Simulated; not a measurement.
# SiTe2 monolayer (2H): optical mode 4 A2'' against strain, fitted and tested on a withheld row

System: SiTe2 monolayer (2H), 1 Si and 2 Te in the cell. From the study “SiTe2 monolayer (2H) under biaxial strain in the plane of the sheet”.

Method: DFT PBE, scalar-relativistic, plane waves, PAW; PAW set soft_1. Settings shared by all rows: cutoff 420 eV, 15×15×1 k-mesh. These are harmonic frequencies at zero temperature: anharmonic shifts, linewidths and thermal expansion are left out. Spin-orbit coupling is left out, which can matter for the heavy elements here. The starting cell was built on a prototype and not taken from a measurement. Only the zone centre was solved, so an instability at another wavevector cannot show here.

Optical modes are counted from below at rest and tracked from member to member by their patterns, and modes that stay within 0.3 cm⁻¹ of each other stand once; labels, where given, are those at rest; imaginary frequencies occur in the series; the cell is clamped and the atoms are relaxed; all runs use 15×15×1 k points and Methfessel-Paxton smearing of 0.2 eV.

The table, with one value held back:

```tsv
strain (%)	optical mode 4 A2'' (cm⁻¹)
-3	193.38
-2	181.97
-1	169.43
0	154.03
1	138.77
2	129.06
3	126.91
4	?
5	144.31
```

**Question.** Fit the rows given and predict the optical mode 4 A2'' at strain = 4 %.

**Law.** A mode that keeps its pattern shifts smoothly with strain, linearly at first; a cubic holds the slope and its change. In symbols, ω = c0 + c1 x + c2 x² + c3 x³, x in %, with optical mode 4 A2'' in cm⁻¹.

**Fit.** Least squares on 8 rows gives c0 = 153.518, c1 = -14.718, c2 = 0.66792 and c3 = 0.38323.

```tsv
strain (%)	computed	fit	computed − fit
-3	193.38	193.336	0.044
-2	181.97	182.560	-0.590
-1	169.43	168.521	0.909
0	154.03	153.518	0.512
1	138.77	139.851	-1.081
2	129.06	129.820	-0.760
3	126.91	125.722	1.188
5	144.31	144.530	-0.220
```

At zero strain the mode shifts by -14.7 cm⁻¹, or -9.59 %, for each percent of strain.

**Prediction.** At strain = 4 % the law predicts 129.859 cm⁻¹. The computed value is 132.32 cm⁻¹, 2.461 above the prediction (1.9 % of it). The row lies between fitted rows, so this is an interpolation. The miss is 3.2 times the rms residual of the fit, 0.762.

Measured cost of this study's runs, whether or not they are used above (PBE, SiTe2, 3 atoms, k-mesh 15×15×1, cutoff 420 eV), all on 4 threads of Arm Neoverse V2, shared host:

| run | runs | wall time |
| --- | --- | --- |
| cell relaxation | 2 | 28 to 37 s each |
| DFPT phonons | 9 | 69 to 92 s each |
| relaxation of atoms | 8 | 17 to 26 s each |

[Logs are printed without paths, hosts, clocks, repeated set-up lines and the standing remarks that a program may print on its own settings, such as how far it seeks lower states.]

[Hosts, paths, dates, database ids (printed as entryN), source tags and the programs' standing remarks are cut or masked in the printed files.]
